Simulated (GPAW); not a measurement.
## CrSi2P4 monolayer: dipole along the normal against field, fitted and tested on a withheld row

System: CrSi2P4 monolayer, 4 P, 2 Si and 1 Cr in the cell. Cell as run: a = 3.414, b = 3.414, c = 23.302 Å, angles 90.0, 90.0, 120.0°, 7 atoms. From the study “CrSi2P4 monolayer in an electric field”.

Method: GPAW, PAW setups; layer in a repeated cell with vacuum, relaxation of atoms and in-plane cell; induced dipole against applied field (GPAW 26.7.0). Settings shared by all rows: cutoff 400 eV. The runs had no spin polarisation, so a magnetic state, which thin layers of d-metal atoms can have, wasn't tested. The layer's cell and atoms come from the relaxation; spin-orbit coupling and temperature are left out.

Computed values, one withheld:

| field (V/Å) | dipole along the normal (e·Å) |
| --- | --- |
| -0.2 | ? |
| -0.1 | -0.0625 |
| -0.05 | -0.0313 |
| 0 | -0.0003 |
| 0.05 | 0.0313 |
| 0.1 | 0.0626 |
| 0.2 | 0.1251 |
| 0.3 | 0.1876 |

Q: What dipole along the normal should the row at field = -0.2 V/Å hold? Fit a suitable law to the other rows.

**Law.** In a weak field the induced dipole is proportional to the field, so the points should lie on a straight line whose intercept is the permanent dipole. In symbols, p = c0 + c1 F, with dipole along the normal in e·Å.

**Fit.** Least squares on 7 rows: the means are 0.0714286 for F and 0.0446429 for the value; the sums about the means are Sxx = 0.119286 and Sxy = 0.0746186. So c1 = Sxy/Sxx = 0.625545 and c0 = 0.0446429 − c1 × 0.0714286 = -3.8922e-5.

| field (V/Å) | computed | fit | computed − fit |
| --- | --- | --- | --- |
| -0.1 | -0.0625 | -0.06259 | 0.00009 |
| -0.05 | -0.0313 | -0.03132 | 0.00002 |
| 0 | -0.0003 | -0.00004 | -0.00026 |
| 0.05 | 0.0313 | 0.03124 | 0.00006 |
| 0.1 | 0.0626 | 0.06252 | 0.00008 |
| 0.2 | 0.1251 | 0.12507 | 0.00003 |
| 0.3 | 0.1876 | 0.18762 | -0.00002 |

The slope, 0.626 e Å²/V, is the response of the cell; times 14.40 eV Å it is a polarisability volume α of 9.01 Å³. Over the cell's area of 10.09 Å², 4πα/A = 11.2 Å, which in a slab model is d (1 − 1/ε).

**Prediction.** At field = -0.2 V/Å the law predicts -0.12515 e·Å. The computed value is -0.1251 e·Å, within one unit of its last digit of the prediction. The row lies beyond the fitted rows, so this is an extrapolation. The miss is of the size of the rounding of the printed values.

Measured cost of this study's runs, whether or not they are used above (GPAW, whole script, PBE, CrSi2P4, 7 atoms, k-mesh 9×9, cutoff 400 eV): 8 runs, 34 s to 2.4 min each, on 1 thread of Arm Neoverse V2, shared host.

[Hosts, paths, dates, database ids (printed as entryN), source tags and the programs' standing remarks are cut or masked in the printed files.]
